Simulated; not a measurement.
# CH3 on Zr(0001), fcc start, 2x2 cell: work function, bands and core levels, part 2 of 4

Wanted: core-level shifts and unfolded surface bands for CH3 on Zr(0001), fcc start, 2x2 cell.

DFT, PBE, plane-wave PAW, default files, scalar-relativistic.

So far, work function, upper face (eV): step 2 (the clean face) 4.16.

### Step 3. Relaxation

System of this step: Zr16H3C. The cell holds 20 atoms: 3 H, 1 C and 16 Zr. Cell: a = 6.460 Å, b = 6.460 Å, c = 24.365 Å, α = 90.0°, β = 90.0°, γ = 60.0°. It derives from Zr. How the cell was made: adsorbate; added: CH3; site: fcc; coverage 0.25 monolayer; cell: 2x2; on one face. Regions: ad, 4 atoms (3 H and 1 C); L1, 4 atoms (4 Zr); L2, 4 atoms (4 Zr); L3, 4 atoms (4 Zr); rest, 4 atoms (4 Zr). Vacuum lies along c.

The cut or typed positions aren't at rest, and spectra shift with geometry, so the relaxation comes first. 8 atoms are held to stand for the bulk. A dipole correction cancels the field between unlike faces.

input.yaml

```yaml
crystal:
  lattice:
    - [6.46, 0.0, 0.0]
    - [3.23, 5.5945241084, 0.0]
    - [0.0, 0.0, 24.365]
  atoms:
    - { symbol: H, position: [0.327723647, 0.166666667, 0.692181408] }
    - { symbol: H, position: [0.010540702, 0.325750797, 0.692181408] }
    - { symbol: H, position: [0.169992295, 0.007582537, 0.692181408] }
    - { symbol: C, position: [0.169362378, 0.166666667, 0.677406115] }
    - { symbol: Zr, position: [0.0, 0.0, 0.626103017] }
    - { symbol: Zr, position: [0.5, 0.0, 0.626103017] }
    - { symbol: Zr, position: [0.0, 0.5, 0.626103017] }
    - { symbol: Zr, position: [0.5, 0.5, 0.626103017] }
    - { symbol: Zr, position: [0.833333333, 0.333333333, 0.520008208] }
    - { symbol: Zr, position: [0.333333333, 0.333333333, 0.520008208] }
    - { symbol: Zr, position: [0.833333333, 0.833333333, 0.520008208] }
    - { symbol: Zr, position: [0.333333333, 0.833333333, 0.520008208] }
    - { symbol: Zr, position: [0.0, 0.0, 0.4139134] }
    - { symbol: Zr, position: [0.5, 0.0, 0.4139134] }
    - { symbol: Zr, position: [0.0, 0.5, 0.4139134] }
    - { symbol: Zr, position: [0.5, 0.5, 0.4139134] }
    - { symbol: Zr, position: [0.833333333, 0.333333333, 0.307818592] }
    - { symbol: Zr, position: [0.333333333, 0.333333333, 0.307818592] }
    - { symbol: Zr, position: [0.833333333, 0.833333333, 0.307818592] }
    - { symbol: Zr, position: [0.333333333, 0.833333333, 0.307818592] }
kpoints:
  mp_grid: { grid: [6, 6, 1] }
scf:
  occupations: { method: fermi_dirac, width: 0.05 }
  n_extra_bands: 16
hamiltonian:
  xc: pbe
  pseudopotentials: { kind: paw }
output:
  forces: true
  write_potential: true
  volumetric_format: []
efield:
  axis: 3
  dipole_correction: true
relax:
  f_tol: 0.03
  max_steps: 45
  constraints: [{ sites: [12, 13, 14, 15, 16, 17, 18, 19] }]
```

The run is started by

```bash
$ dft run input.yaml --threads 8 --pin off --max-ram 20480MiB --backend cpu --events-out ev --progress --plain --runs-dir out
```

Numbers of over 12 decimals in the logs are rounded to 6 here.

The log of the run:

```text
[...]
Crystal: 20 atoms, lattice volume = 880.566 Å³
Basis set: ecut = 420 eV, 17241 PW (Γ), exchange–correlation on 90×90×360 points (8 copies of the dense FFT grid, shifted against one another)
Bands: 116, of which v1, the nominal top of the filled ones, is band 100 counted from 1 (99 counted from 0)
Symmetry: 1 space group operations
[...]
k-points: 20 of 36 (time reversal used)
[...]
SCF iter   1: F=—  HF=-67232.641699 eV  |F-HF|=—  |Δ(HF+E_count)|=         —  Δρ=5.20e-3  dr2=1.57e0  ethr=1.77e-3  p=0.166 e·Å  D=3.41e-2 V/Å  ΔV_dip=-0.83 eV  dr2_dipole=4.85e-1  V_vac-E_F(+/−)=3.34/4.18 eV  ⟨swp⟩=8.5  Hψ=11086  notcnv=0
[...]
SCF iter   6: F=-67232.600738 eV  HF=-67232.600745 eV  |F-HF|=7.05e-6  |Δ(HF+E_count)|=   1.09e-5  Δρ=2.00e-5  dr2=1.17e-5  ethr=1.13e-8  p=0.099 e·Å  D=2.03e-2 V/Å  ΔV_dip=-0.50 eV  dr2_dipole=5.17e-7  V_vac-E_F(+/−)=3.71/4.20 eV  ⟨swp⟩=13.3  Hψ=24877  notcnv=0
[...]
SCF 1 converged in 6 iterations: F = -67232.600738 eV  dr2 = 1.17e-5
[...]
relax step   1: F+E_penalty+E_count = -67232.60073821 eV  Δ(F+E_penalty+E_count) = +0.000e0 eV  max|allowed force component| = 1.709e0 eV/Å  Δτ_max = 0.0000 Å  (6 SCF iters, dr2 threshold 2.25e-5 eV, accepted)
[...]
SCF iter   7: F=-67233.555951 eV  HF=-67233.555957 eV  |F-HF|=6.57e-6  |Δ(HF+E_count)|=   2.69e-6  Δρ=2.05e-5  dr2=1.09e-5  ethr=4.65e-8  p=0.117 e·Å  D=2.41e-2 V/Å  ΔV_dip=-0.59 eV  dr2_dipole=1.96e-7  V_vac-E_F(+/−)=3.59/4.18 eV  ⟨swp⟩=13.1  Hψ=24538  notcnv=0
[...]
SCF 2 converged in 7 iterations: F = -67233.555951 eV  dr2 = 1.09e-5
[...]
relax step   2: F+E_penalty+E_count = -67233.55595073 eV  Δ(F+E_penalty+E_count) = -9.552e-1 eV  max|allowed force component| = 4.494e-1 eV/Å  Δτ_max = 0.1952 Å  (7 SCF iters, dr2 threshold 1.00e-4 eV, accepted)
[...]
SCF iter   7: F=-67233.743161 eV  HF=-67233.743164 eV  |F-HF|=2.43e-6  |Δ(HF+E_count)|=   5.54e-6  Δρ=1.52e-5  dr2=5.64e-6  ethr=6.34e-9  p=0.135 e·Å  D=2.78e-2 V/Å  ΔV_dip=-0.68 eV  dr2_dipole=4.01e-7  V_vac-E_F(+/−)=3.50/4.17 eV  ⟨swp⟩=11.6  Hψ=22446  notcnv=0
[...]
SCF 3 converged in 7 iterations: F = -67233.743161 eV  dr2 = 5.64e-6
relax step   3: F+E_penalty+E_count = -67233.74316129 eV  Δ(F+E_penalty+E_count) = -1.872e-1 eV  max|allowed force component| = 6.258e-1 eV/Å  Δτ_max = 0.1998 Å  (7 SCF iters, dr2 threshold 1.26e-5 eV, accepted)
[...]
relax step   4: F+E_penalty+E_count = -67233.87842761 eV  Δ(F+E_penalty+E_count) = -1.353e-1 eV  max|allowed force component| = 1.419e-1 eV/Å  Δτ_max = 0.2000 Å  (6 SCF iters, dr2 threshold 2.71e-5 eV, accepted)
[...]
relax step   5: F+E_penalty+E_count = -67233.92452391 eV  Δ(F+E_penalty+E_count) = -4.610e-2 eV  max|allowed force component| = 1.837e-1 eV/Å  Δτ_max = 0.2000 Å  (8 SCF iters, dr2 threshold 1.26e-6 eV, accepted)
[...]
relax step   6: F+E_penalty+E_count = -67233.95160305 eV  Δ(F+E_penalty+E_count) = -2.708e-2 eV  max|allowed force component| = 1.322e-1 eV/Å  Δτ_max = 0.2000 Å  (7 SCF iters, dr2 threshold 2.11e-6 eV, accepted)
[...]
relax step   7: F+E_penalty+E_count = -67233.94882081 eV  Δ(F+E_penalty+E_count) = +2.782e-3 eV  max|allowed force component| = 1.120e-1 eV/Å  Δτ_max = 0.1059 Å  (6 SCF iters, dr2 threshold 9.05e-6 eV, rejected (line search))
[...]
relax step   8: F+E_penalty+E_count = -67233.95617154 eV  Δ(F+E_penalty+E_count) = -4.568e-3 eV  max|allowed force component| = 2.122e-2 eV/Å  Δτ_max = 0.0530 Å  (8 SCF iters, accepted)
[...]
relax step   9: F+E_penalty+E_count = -67233.95662275 eV  Δ(F+E_penalty+E_count) = -4.512e-4 eV  max|allowed force component| = 3.780e-2 eV/Å  Δτ_max = 0.0388 Å  (6 SCF iters, accepted)
SCF iter   1: F=—  HF=-67233.957216 eV  |F-HF|=—  |Δ(HF+E_count)|=         —  Δρ=1.48e-4  dr2=8.31e-4  ethr=6.88e-7  p=0.111 e·Å  D=2.29e-2 V/Å  ΔV_dip=-0.56 eV  dr2_dipole=2.00e-4  V_vac-E_F(+/−)=3.61/4.17 eV  ⟨swp⟩=3.0  Hψ=3659  notcnv=0
[...]
SCF iter   5: F=-67233.956690 eV  HF=-67233.956690 eV  |F-HF|=3.76e-8  |Δ(HF+E_count)|=   1.10e-8  Δρ=1.32e-6  dr2=5.89e-8  ethr=5.03e-11  p=0.112 e·Å  D=2.29e-2 V/Å  ΔV_dip=-0.56 eV  dr2_dipole=5.05e-9  V_vac-E_F(+/−)=3.61/4.17 eV  ⟨swp⟩=11.1  Hψ=18537  notcnv=0
[...]
SCF 10 converged in 5 iterations: F = -67233.956690 eV  dr2 = 5.89e-8
relax step  10: F+E_penalty+E_count = -67233.95669019 eV  Δ(F+E_penalty+E_count) = -6.744e-5 eV  max|allowed force component| = 7.133e-3 eV/Å  Δτ_max = 0.0035 Å  (5 SCF iters, accepted)
NSCF: frozen V_eff on 20 k-points
[...]
SCF converged after 5 iterations
Free energy (F): -67233.956690 eV
[...]
Internal energy: -67233.726356 eV  (E = F + TS)
E sigma→0 (E₀):  -67233.841523 eV
Entropy (-TS):   -0.230334 eV (-11.517 meV/atom)
Fermi energy:    3.954362 eV
Dipole field:    D = 0.022875 V/Å  (p = 0.111315 e·Å, saw-weighted, corrected)
Work function:   Φ+ = 3.6130 eV   Φ− = 4.1702 eV
[...]
--- Forces (eV/Å), atoms counted from 1 ---
  atom   1  H     -0.00257465     0.00171122    -0.00232189
  atom   2  H      0.00062136    -0.00140148    -0.00001187
  atom   3  H      0.00148174     0.00018915     0.00020794
  atom   4  C     -0.00198723     0.00040898     0.00451626
  atom   5  Zr    -0.00076350    -0.00713325    -0.00118982
  atom   6  Zr    -0.00497181     0.00494325    -0.00120965
  atom   7  Zr     0.00492134     0.00202631    -0.00089067
  atom   8  Zr     0.00379965    -0.00111063     0.00218154
  atom   9  Zr    -0.00051148     0.00161323    -0.00280870
  atom  10  Zr    -0.00187993    -0.00224511    -0.00094716
  atom  11  Zr     0.00369575    -0.00114786    -0.00041190
  atom  12  Zr    -0.00137641     0.00191567    -0.00120349
  atom  13  Zr     0.02087500     0.01143779    -0.49849370
  atom  14  Zr    -0.02095347     0.01245196    -0.49777629
  atom  15  Zr    -0.00006206    -0.02383771    -0.49860044
  atom  16  Zr    -0.00003380     0.00008958    -0.53768236
  atom  17  Zr    -0.00607839     0.00348666     0.52185214
  atom  18  Zr     0.00601082     0.00370895     0.52194945
  atom  19  Zr     0.00001943    -0.00004764     0.47085585
  atom  20  Zr    -0.00025269    -0.00706077     0.52200637
  max |Σ_I F_I| component: 2.16e-5 eV/Å
--- Band table (eV; the first three rows and the last of 20) ---
  k-point 0: bands = [... 96 lower, 4.0360, 4.2806, 4.4845, 4.5802, 4.5803, 4.6223, 4.7950, 4.7954, ... 12 higher]
  k-point 1: bands = [... 96 lower, 4.0094, 4.2107, 4.2907, 4.3659, 4.3945, 4.4222, 4.5891, 4.6275, ... 12 higher]
  k-point 2: bands = [... 96 lower, 3.8506, 3.8835, 3.9691, 3.9897, 4.0528, 4.1004, 4.2255, 4.3056, ... 12 higher]
  k-point 19: bands = [... 96 lower, 3.6332, 3.6495, 3.6777, 3.7206, 3.8119, 3.8935, 3.9942, 4.1270, ... 12 higher]
--- Relaxed structure (10 steps of the walk, 9 accepted, 0 SCFs on fresh bases) ---
  F+E_penalty+E_count = -67233.95669019 eV   max|allowed force component| = 7.133e-3 eV/Å
  atoms:
    - { symbol: H, position: [0.346311, 0.076832, 0.716737] }
    - { symbol: H, position: [0.077128, 0.346105, 0.716725] }
    - { symbol: H, position: [0.077031, 0.076942, 0.716726] }
    - { symbol: C, position: [0.166833, 0.166621, 0.696570] }
    - { symbol: Zr, position: [-0.00214512, -0.00172947, 0.625599] }
    - { symbol: Zr, position: [0.504102, -0.00209337, 0.625614] }
    - { symbol: Zr, position: [-0.00214678, 0.503938, 0.625597] }
    - { symbol: Zr, position: [0.499826, 0.500051, 0.621818] }
    - { symbol: Zr, position: [0.838005, 0.330963, 0.523407] }
    - { symbol: Zr, position: [0.330907, 0.331019, 0.523418] }
    - { symbol: Zr, position: [0.833258, 0.833357, 0.522592] }
    - { symbol: Zr, position: [0.330964, 0.838057, 0.523421] }
    - { symbol: Zr, position: [0.0, 0.0, 0.413913] }
    - { symbol: Zr, position: [0.500000, 0.0, 0.413913] }
    - { symbol: Zr, position: [-2.7755575615628914e-17, 0.5, 0.413913] }
    - { symbol: Zr, position: [0.500000, 0.5, 0.413913] }
    - { symbol: Zr, position: [0.833333, 0.333333333, 0.307818592] }
    - { symbol: Zr, position: [0.333333, 0.333333333, 0.307818592] }
    - { symbol: Zr, position: [0.833333, 0.833333333, 0.307818592] }
    - { symbol: Zr, position: [0.333333, 0.833333333, 0.307818592] }
```

Wall time 5.6 min (8 threads of Arm Neoverse V1, shared host); peak memory 4.3 GiB.

Relaxation path:

```csv
step,energy less that of the first step (eV),largest force component (eV/Å)
1,0.0000,1.7089
2,-0.9552,0.4494
3,-1.1424,0.6258
4,-1.2777,0.1419
5,-1.3238,0.1837
6,-1.3509,0.1322
7,-1.3481,0.1120
8,-1.3554,0.0212
9,-1.3559,0.0378
10,-1.3560,0.0071
```

Relaxation step 7 was tried and not accepted.

The atoms that moved most (Å):

```csv
atom,dx,dy,dz,length
H3,-0.376,0.388,0.598,0.806
H1,-0.170,-0.503,0.598,0.800
H2,0.496,0.114,0.598,0.785
C4,-0.016,0.000,0.467,0.467
Zr8,-0.001,0.000,-0.104,0.104
Zr12,0.000,0.026,0.083,0.087
Zr10,-0.023,-0.013,0.083,0.087
Zr9,0.023,-0.013,0.083,0.087
```

Numbers from this step:

```yaml
free_energy: -67233.9567 eV
energy_at_zero_smearing: -67233.8415 eV
smearing_term_ts: 0.2303 eV
fermi_energy: 3.954 eV
symmetry_operations: 1
work_function_upper_face: 3.613 eV
work_function_lower_face: 4.170 eV
```

The relaxation ends 68 meV an atom lower, with a largest force component of 0.0071 eV/Å on the free atoms. Between step 2 and this run (20 atoms) the value for the work function, upper face moves from 4.16 eV to 3.61 eV (-13 %).

### Step 4. Layer-resolved bands, DOS and potential

The main run: bands along the zone's path, each state's share in the top and middle regions, the DOS and the planar potential. The cell holds 4 small cells, so the bands are unfolded.

input.yaml

```yaml
crystal:
  lattice:
    - [6.46, 0.0, 0.0]
    - [3.23, 5.5945241084, 0.0]
    - [0.0, 0.0, 24.365]
  atoms:
    - { symbol: H, position: [0.346310769, 0.0768316257, 0.7167372502] }
    - { symbol: H, position: [0.0771282484, 0.3461045357, 0.7167253503] }
    - { symbol: H, position: [0.0770312506, 0.0769415262, 0.7167263419] }
    - { symbol: C, position: [0.1668329726, 0.166621074, 0.69656979] }
    - { symbol: Zr, position: [-0.0021451166, -0.0017294723, 0.6255990474] }
    - { symbol: Zr, position: [0.504102029, -0.002093372, 0.6256139688] }
    - { symbol: Zr, position: [-0.0021467824, 0.5039377892, 0.6255971729] }
    - { symbol: Zr, position: [0.4998257944, 0.5000507718, 0.6218179571] }
    - { symbol: Zr, position: [0.838005335, 0.3309632704, 0.5234071056] }
    - { symbol: Zr, position: [0.3309072604, 0.3310194038, 0.5234182875] }
    - { symbol: Zr, position: [0.8332577365, 0.8333566675, 0.5225919162] }
    - { symbol: Zr, position: [0.330963748, 0.8380568714, 0.5234207339] }
    - { symbol: Zr, position: [0.0, 0.0, 0.4139134] }
    - { symbol: Zr, position: [0.5, 0.0, 0.4139134] }
    - { symbol: Zr, position: [0.0, 0.5, 0.4139134] }
    - { symbol: Zr, position: [0.5, 0.5, 0.4139134] }
    - { symbol: Zr, position: [0.833333333, 0.333333333, 0.307818592] }
    - { symbol: Zr, position: [0.333333333, 0.333333333, 0.307818592] }
    - { symbol: Zr, position: [0.833333333, 0.833333333, 0.307818592] }
    - { symbol: Zr, position: [0.333333333, 0.833333333, 0.307818592] }
kpoints:
  mp_grid: { grid: [6, 6, 1] }
scf:
  occupations: { method: fermi_dirac, width: 0.05 }
  n_extra_bands: 25
hamiltonian:
  xc: pbe
  pseudopotentials: { kind: paw }
output:
  forces: true
  write_potential: true
  volumetric_format: []
  dos:
    projected:
      site_lists:
        adsorbate: [0, 1, 2, 3]
        layer_1: [4, 5, 6, 7]
        layer_2: [8, 9, 10, 11]
        layer_3: [12, 13, 14, 15]
        other_layers: [16, 17, 18, 19]
    de: 0.05
    e_range: [-30, 12]
    method: { smearing: { sigma: 0.15, scheme: gaussian } }
  eigenstates:
    kpoints:
      - [0.33333333, -0.33333333, 0.0]
      - [0.25, -0.375, 0.0]
      - [0.16666667, -0.41666667, 0.0]
      - [0.08333333, -0.45833333, 0.0]
      - [0.0, 0.5, 0.0]
      - [-0.08333333, 0.45833333, 0.0]
      # [... 29 more points ...]
      - [0.25, 0.5, 0.0]
      - [0.29166667, -0.41666667, 0.0]
    e_range: [-8.0, 4.0]
    unfold:
      supercell_matrix: [[2, 0, 0], [0, 2, 0], [0, 0, 1]]
      layers:
        axis: 3
        edges: [0.143649, 0.427362, 0.427462, 0.572519, 0.572619, 0.880905]
efield:
  axis: 3
  dipole_correction: true
```

The log of the run:

```text
[...]
Crystal: 20 atoms, lattice volume = 880.566 Å³
Basis set: ecut = 420 eV, 17241 PW (Γ), exchange–correlation on 90×90×360 points (8 copies of the dense FFT grid, shifted against one another)
Bands: 125, of which v1, the nominal top of the filled ones, is band 100 counted from 1 (99 counted from 0)
Symmetry: 1 space group operations
[...]
k-points: 20 of 36 (time reversal used)
[...]
SCF iter   1: F=—  HF=-67234.093848 eV  |F-HF|=—  |Δ(HF+E_count)|=         —  Δρ=6.27e-3  dr2=1.01e1  ethr=1.77e-3  p=0.220 e·Å  D=4.53e-2 V/Å  ΔV_dip=-1.10 eV  dr2_dipole=7.05e0  V_vac-E_F(+/−)=3.12/4.23 eV  ⟨swp⟩=9.3  Hψ=11642  notcnv=0
[...]
SCF iter   9: F=-67233.956693 eV  HF=-67233.956693 eV  |F-HF|=2.40e-8  |Δ(HF+E_count)|=   1.60e-7  Δρ=1.34e-6  dr2=4.31e-8  ethr=5.03e-11  p=0.112 e·Å  D=2.29e-2 V/Å  ΔV_dip=-0.56 eV  dr2_dipole=4.95e-9  V_vac-E_F(+/−)=3.61/4.17 eV  ⟨swp⟩=17.7  Hψ=19428  notcnv=0
[...]
SCF 1 converged in 9 iterations: F = -67233.956693 eV  dr2 = 4.31e-8
[...]
efield: sawtooth ramp at fractional position 0.9623 (kept from the solve that this one continues, or follows in the run), width 0.1000; the density the first Hamiltonian is built on has a dipole p = 0.112 e·Å; the dipole correction subtracts the counter field D = 2.29e-2 V/Å, which shifts the + side's vacuum level by -0.56 eV against the − side's; the planar-averaged density in the ramp window peaks in size at 2.7e-5 e/Å³
[...]
SCF converged after 9 iterations
Free energy (F): -67233.956693 eV
[...]
Internal energy: -67233.726359 eV  (E = F + TS)
E sigma→0 (E₀):  -67233.841526 eV
Entropy (-TS):   -0.230334 eV (-11.517 meV/atom)
Fermi energy:    3.961259 eV
Dipole field:    D = 0.022873 V/Å  (p = 0.111306 e·Å, saw-weighted, corrected)
Work function:   Φ+ = 3.6131 eV   Φ− = 4.1700 eV
[...]
--- Forces (eV/Å), atoms counted from 1 ---
  atom   1  H     -0.00257674     0.00171446    -0.00232155
  atom   2  H      0.00062262    -0.00141260    -0.00002091
  atom   3  H      0.00149232     0.00019411     0.00019394
  atom   4  C     -0.00195953     0.00040456     0.00457716
  atom   5  Zr    -0.00075822    -0.00719955    -0.00116387
  atom   6  Zr    -0.00499503     0.00500875    -0.00121280
  atom   7  Zr     0.00502736     0.00202416    -0.00087536
  atom   8  Zr     0.00368501    -0.00109527     0.00223261
  atom   9  Zr    -0.00048713     0.00160865    -0.00291971
  atom  10  Zr    -0.00189978    -0.00226503    -0.00095878
  atom  11  Zr     0.00368988    -0.00115071    -0.00048513
  atom  12  Zr    -0.00136154     0.00194061    -0.00124905
  atom  13  Zr     0.02088205     0.01144867    -0.49843478
  atom  14  Zr    -0.02096100     0.01245092    -0.49772027
  atom  15  Zr    -0.00007281    -0.02384677    -0.49853415
  atom  16  Zr    -0.00002457     0.00008921    -0.53765915
  atom  17  Zr    -0.00613612     0.00349152     0.52182470
  atom  18  Zr     0.00606902     0.00373256     0.52191770
  atom  19  Zr     0.00003582    -0.00002811     0.47081992
  atom  20  Zr    -0.00026860    -0.00710896     0.52197828
  max |Σ_I F_I| component: 1.12e-5 eV/Å
--- Band table (eV; the first three rows and the last of 20) ---
  k-point 0: bands = [... 96 lower, 4.0428, 4.2875, 4.4914, 4.5871, 4.5871, 4.6292, 4.8019, 4.8023, ... 21 higher]
  k-point 1: bands = [... 96 lower, 4.0163, 4.2176, 4.2976, 4.3728, 4.4014, 4.4291, 4.5960, 4.6344, ... 21 higher]
  k-point 2: bands = [... 96 lower, 3.8575, 3.8904, 3.9760, 3.9966, 4.0597, 4.1073, 4.2324, 4.3125, ... 21 higher]
  k-point 19: bands = [... 96 lower, 3.6401, 3.6564, 3.6846, 3.7275, 3.8188, 3.9004, 4.0011, 4.1339, ... 21 higher]
```

Elapsed: 2.9 min, on 8 threads; peak memory 6.7 GiB.

Numbers from this step:

| Item | Value |
| --- | --- |
| Fermi energy | 3.961 eV |
| share of occupied states in no projected shell | 0.0071 of the occupied states in the window |
| DOS at the Fermi level | 27.58 states/eV/cell |
| work function, upper face | 3.612 eV |

A(k,E), total over k along the path and E. Zero: Fermi level.

Ten even steps from '0' (0.1 eV⁻¹) to '9' (8.8 eV⁻¹), each cell a mean:
```
011122335555555553222343321110
001232223589998643334433333110
223322233467776433332222233432
664333234543334543332211123456
344432344322222343321111112443
444455443110001123322222222344
554444421000000001222222222355
444222210000000001122222223444
123432121000000012222222233321
000122111110000111112334432100
000001110111111111112222210000
000000111111111011110000000000
000000011111111111100000000000
000000011111111111000000000000
000000000111111110000000000000
000000000011111100000000000000
000000000000110000000000000000
000000000000000000000000000000
000000000000000000000000000000
000000000000000000000000000000
000000000000000000000000000000
000000000000000000000000000000
```
Columns: k along the path (Å⁻¹) from 0 to 3.07; rows upwards: E (eV) from -7.7 to 1.61.

A(k,E), top over k along the path and E. Zero: Fermi level.

Values in eV⁻¹, 12 rows by 16 columns, each cell a mean:
```
0.24 0.37 0.66 0.71 1.03 1.56 1.69 1.67 1.37 0.78 0.73 0.88 0.76 0.75 0.46 0.24
1.05 1.01 0.69 0.60 0.84 1.30 1.44 1.41 1.13 0.79 0.74 0.58 0.53 0.72 1.10 1.08
1.18 1.08 0.97 0.90 0.95 0.69 0.60 0.61 0.79 0.87 0.64 0.51 0.49 0.55 0.80 1.14
0.90 0.81 0.93 0.89 0.40 0.19 0.16 0.17 0.24 0.51 0.66 0.55 0.50 0.54 0.74 0.91
0.55 0.68 0.57 0.45 0.38 0.15 0.10 0.11 0.22 0.46 0.56 0.62 0.62 0.70 0.70 0.54
0.12 0.15 0.27 0.32 0.32 0.39 0.30 0.34 0.39 0.32 0.41 0.55 0.59 0.48 0.22 0.12
0.09 0.10 0.11 0.19 0.24 0.23 0.28 0.26 0.23 0.25 0.22 0.19 0.18 0.15 0.11 0.09
0.18 0.18 0.19 0.26 0.40 0.37 0.34 0.36 0.39 0.34 0.21 0.16 0.15 0.15 0.16 0.18
0.04 0.04 0.04 0.05 0.10 0.27 0.36 0.33 0.20 0.06 0.06 0.07 0.08 0.07 0.05 0.04
0.05 0.05 0.05 0.05 0.05 0.07 0.10 0.09 0.06 0.05 0.05 0.05 0.06 0.05 0.05 0.05
0.42 0.42 0.40 0.36 0.33 0.30 0.28 0.29 0.31 0.34 0.38 0.42 0.44 0.43 0.43 0.43
0.19 0.18 0.17 0.16 0.14 0.12 0.11 0.12 0.13 0.15 0.17 0.17 0.17 0.17 0.18 0.19
```
Columns: k along the path (Å⁻¹) from 0 to 3.07; rows upwards: E (eV) from -7.7 to 1.61.

A(k,E), middle over k along the path and E. Zero: Fermi level.

Ten even steps from '0' (0.01 eV⁻¹) to '9' (2.65 eV⁻¹), each cell a mean:
```
112222346665555664323443321111
001233334589998643456544322100
112233333357776433332222332221
433433323443223432222111133334
333322233321112333221111123443
554333443210000123332333333455
765555421000000001233222222367
555333321000000001222211112455
234542222100000012233221235532
001132111210001121123444553100
000012110122122111123333310000
000000211111111011121000000000
000000021111111111100000000000
000000011101110011000000000000
000000001110000110000000000000
000000000121112100000000000000
000000000001110000000000000000
000000000000000000000000000000
000000000000000000000000000000
000000000000000000000000000000
000000000000000000000000000000
000000000000000000000000000000
```
Columns: k along the path (Å⁻¹) from 0 to 3.07; rows upwards: E (eV) from -7.7 to 1.61.

(Continued in part 3 of 4.)

[Logs are printed without paths, hosts, clocks, repeated set-up lines and the standing remarks that a program may print on its own settings, such as how far it seeks lower states.]

[Hosts, paths, dates, database ids (printed as entryN), source tags and the programs' standing remarks are cut or masked in the printed files.]

[Maps of the electrostatic potential energy from the program leave out the sawtooth potential of an applied field or a dipole correction, so their vacuum need not be flat; work functions include it.]
